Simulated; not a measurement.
Entries from a set of simulations; values are calculated unless marked as measured.

**(CdS)2(ZnSe)2 [0001] superlattice, started as wurtzite: from the cell to its phonons**

Symmetry: P3m1, No. 156, trigonal system. Conventional cell: a = 4.029 Å, b = 4.029 Å, c = 13.367 Å, α = 90.00°, β = 90.00°, γ = 120.00°. Nearest to Cd lie 1 S at 2.50 Å and 3 Se at 2.58 Å. Cd has 4 S at 2.50 to 2.52 Å nearest. Nearest to S lie 4 Cd at 2.50 Å. S has 3 Zn at 2.42 Å and 1 Cd at 2.52 Å nearest. Nearest to Se lie 4 Zn at 2.45 to 2.46 Å. Nearest to Se lie 1 Zn at 2.43 Å and 3 Cd at 2.58 Å. Farther neighbours and most contacts between anions are not listed.

```
Cd S Se Zn
1.0
     4.02947    0.00000    0.00000
    -2.01474    3.48963    0.00000
     0.00000    0.00000   13.36701
Cd S Se Zn
2 2 2 2
Direct
  0.33333 0.66667 0.00497
  0.66667 0.33333 0.26088
  0.33333 0.66667 0.19193
  0.66667 0.33333 0.44950
  0.33333 0.66667 0.68156
  0.66667 0.33333 0.92237
  0.33333 0.66667 0.49842
  0.66667 0.33333 0.74038
```

* method: DFT PBEsol, scalar-relativistic, plane waves, PAW
* program: unnamed code
* settings of one run: cutoff 420 eV, 6×6×2 k-mesh, fixed occupations
* cost: 5 runs, 14 min in all on 4 threads of AMD EPYC 9R14 (Zen 4), shared host (the runs of this entry)
* notes: The structure was built from a prototype and need not be the compound’s stable phase. The program’s warnings: field response mesh resolution. With the field response the log warns that the k mesh is coarse for the force constants too, so the frequencies may not be converged. In this run the field response is not settled by the k meshes in reach, so its dielectric tensor, Born charges and longitudinal modes are rough. The starting cell was built on a prototype and not taken from a measurement, so the phase need not exist. With the macroscopic field of the longitudinal modes the top of the zone-centre spectrum lies at 306 cm⁻¹, against 303 cm⁻¹ without it. These are harmonic frequencies at zero temperature: anharmonic shifts, linewidths and thermal expansion are left out.
* space group after relaxation (within 0.01 Å): P3m1
* volume per atom: 23.5 Å³
* gap on the k-mesh: 0.680 eV
* highest optical mode at the zone centre (no LO-TO term): 303 cm⁻¹
* top of the zone-centre spectrum with the field: 306 cm⁻¹
* lowest optical zone-centre mode: 33.3 cm⁻¹
* mean high-frequency dielectric constant: 6.97
* mean static dielectric constant: 10.2
* largest Born charge (third of the trace): -2.17 e
* imaginary modes at Γ (the only wavevector solved): none

The structure is stable against zone-centre distortions, since no mode there is imaginary; runs at other wavevectors are not part of this account. Without the field, the optical modes at Γ span 33 to 303 cm⁻¹.

[Logs are printed without paths, hosts, clocks, repeated set-up lines and the standing remarks that a program may print on its own settings, such as how far it seeks lower states.]

[Hosts, paths, dates, database ids (printed as entryN), source tags and the programs' standing remarks are cut or masked in the printed files.]
